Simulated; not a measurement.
**Simulated STM of Fe monolayer on Rh(100), started ferromagnetic**

What would an STM show on Fe monolayer on Rh(100), started ferromagnetic at several biases?

Method: plane-wave DFT, PBE, built-in PAW, in the first sound run; inputs show where later runs differ.

## (1) Set-up

The cell holds 10 atoms: 8 Rh and 2 Fe. Its edges and angles: a = 3.800 Å, b = 3.800 Å, c = 24.520 Å, α = 90.0°, β = 90.0°, γ = 90.0°. Vacuum lies along c.

Coordinates:

```cif
data_structure
_symmetry_space_group_name_H-M 'P 1'
_symmetry_Int_Tables_number 1
_cell_length_a 3.8000
_cell_length_b 3.8000
_cell_length_c 24.5197
_cell_angle_alpha 90.000
_cell_angle_beta 90.000
_cell_angle_gamma 90.000
_cell_volume 354.06
loop_
_atom_site_label
_atom_site_type_symbol
_atom_site_fract_x
_atom_site_fract_y
_atom_site_fract_z
_atom_site_occupancy
Rh1 Rh 0.00000 0.00000 0.34666 1
Rh2 Rh 0.50000 0.50000 0.34666 1
Rh3 Rh 0.00000 0.50000 0.42415 1
Rh4 Rh 0.50000 0.00000 0.42415 1
Rh5 Rh 0.00000 0.00000 0.50164 1
Rh6 Rh 0.50000 0.50000 0.50164 1
Rh7 Rh 0.00000 0.50000 0.57913 1
Rh8 Rh 0.50000 0.00000 0.57913 1
Fe9 Fe 0.00000 0.00000 0.65334 1
Fe10 Fe 0.50000 0.50000 0.65334 1
```

## (2) Relaxing the slab

The structure is relaxed first, because levels and dipoles at a surface follow the positions of the outer atoms.

Input file input.yaml:

```yaml
crystal:
  lattice:
    - [3.8, 0.0, 0.0]
    - [0.0, 3.8, 0.0]
    - [0.0, 0.0, 24.5197183099]
  atoms:
    - { symbol: Rh, position: [0.0, 0.0, 0.3466597737] }
    - { symbol: Rh, position: [0.5, 0.5, 0.3466597737] }
    - { symbol: Rh, position: [0.0, 0.5, 0.424148429] }
    - { symbol: Rh, position: [0.5, 0.0, 0.424148429] }
    - { symbol: Rh, position: [0.0, 0.0, 0.5016370843] }
    - { symbol: Rh, position: [0.5, 0.5, 0.5016370843] }
    - { symbol: Rh, position: [0.0, 0.5, 0.5791257396] }
    - { symbol: Rh, position: [0.5, 0.0, 0.5791257396] }
    - { symbol: Fe, position: [0.0, 0.0, 0.6533402263], spin: 3.0 }
    - { symbol: Fe, position: [0.5, 0.5, 0.6533402263], spin: 3.0 }
magnetization:
  spin_polarized: true
kpoints:
  mp_grid: { grid: [7, 7, 1] }
hamiltonian:
  xc: pbe
scf:
  occupations: { method: fermi_dirac, width: 0.1 }
  convergence: { dr2_threshold: 1.0e-08 }
efield:
  axis: 3
  dipole_correction: true
  ramp_position: 0.97
  ramp_width: 0.06
relax:
  f_tol: 0.015
  max_steps: 90
  constraints: [{ sites: [0, 1, 2, 3] }]
output:
  write_potential: true
  write_density: true
  volumetric_format: npy
```

Command:

```
> dft run input.yaml --threads 4 --pin off --max-ram 6144MiB --backend cpu --events-out ev --progress --plain --runs-dir out
```

Then come: band densities for the images; varying the input. Settings of the main run: cutoff 420 eV, 16×16×1 k-mesh, Fermi-Dirac occupations, smearing width 0.05 eV, collinear spin, surface Fe monolayer on Rh(100), started ferromagnetic, biases (-0.05, -0.4, -1.2, 0.05, 0.4, 1.2) V, heights (3, 5) Å, starting moments 0 0 0 0 0 0 0 0 3 3 μB.

Before running: what should come out for the filled states, sample bias -0.4 V, setpoint the mean density at 3 Å; and filled states, sample bias -1.2 V, setpoint the mean density at 3 Å?

The bright spots lie over Rh in the filled states and over Rh or, by bias and height, over a point to the side of Fe or, by bias and height, over Fe in the empty states, with corrugations from 0.0018 to 0.097 Å. Between 3 and 5 Å the density falls as exp(−2κz) with κ from 1.00 to 1.17 Å⁻¹, so the current drops by a factor of 7.4 to 10 per ångström. A spin-polarised tip changes the corrugation; over all biases run the largest change is from 0.061 to 0.017 Å.

* work function: 4.29 eV
* filled states, sample bias -0.05 V, setpoint the mean density at 3 Å: corrugation 0.069 Å, highest over Rh
* filled states, sample bias -0.05 V, setpoint the mean density at 5 Å: corrugation 0.011 Å, highest over Rh
* filled states, sample bias -0.4 V, setpoint the mean density at 3 Å: corrugation 0.097 Å, highest over Rh
* filled states, sample bias -0.4 V, setpoint the mean density at 5 Å: corrugation 0.019 Å, highest over Rh
* filled states, sample bias -1.2 V, setpoint the mean density at 3 Å: corrugation 0.061 Å, highest over Rh
* empty states, sample bias +0.05 V, setpoint the mean density at 3 Å: corrugation 0.019 Å, highest over Rh
* empty states, sample bias +0.05 V, setpoint the mean density at 5 Å: corrugation 0.0059 Å, too flat to name a site
* empty states, sample bias +0.4 V, setpoint the mean density at 5 Å: corrugation 0.0018 Å, too flat to name a site
* empty states, sample bias +1.2 V, setpoint the mean density at 3 Å: corrugation 0.091 Å, highest over Fe
* empty states, sample bias +1.2 V, setpoint the mean density at 5 Å: corrugation 0.0086 Å, too flat to name a site

Windows of 0.1 eV or less hold few states of the mesh, so their images are sensitive to sampling. The Tersoff-Hamann model takes an s-wave tip and leaves out forces between tip and sample. The in-plane cell was held at the value typed in, not relaxed. The magnetic order is the one reached from the typed start; other orders were not compared. Spin-orbit coupling is left out, which matters for the bands of elements this heavy.

Wall times in the study that this comes from, which may hold more runs than are used here (PBE, spin-polarised, FeRh4, 10 atoms, cutoff 420 eV), all on 4 threads of Arm Neoverse V2, shared host:

| run | k-mesh | wall time |
| --- | --- | --- |
| relaxation of atoms | 7×7×1 | 2 min |
| SCF and DOS | 16×16×1 | 3.8 min |
| SCF (altered settings) | 4×4×1 | 23 s |
| SCF (ended with an error) | 16×16×1 | 0.34 s |

[Logs are printed without paths, hosts, clocks, repeated set-up lines and the standing remarks that a program may print on its own settings, such as how far it seeks lower states.]

[Hosts, paths, dates, database ids (printed as entryN), source tags and the programs' standing remarks are cut or masked in the printed files.]
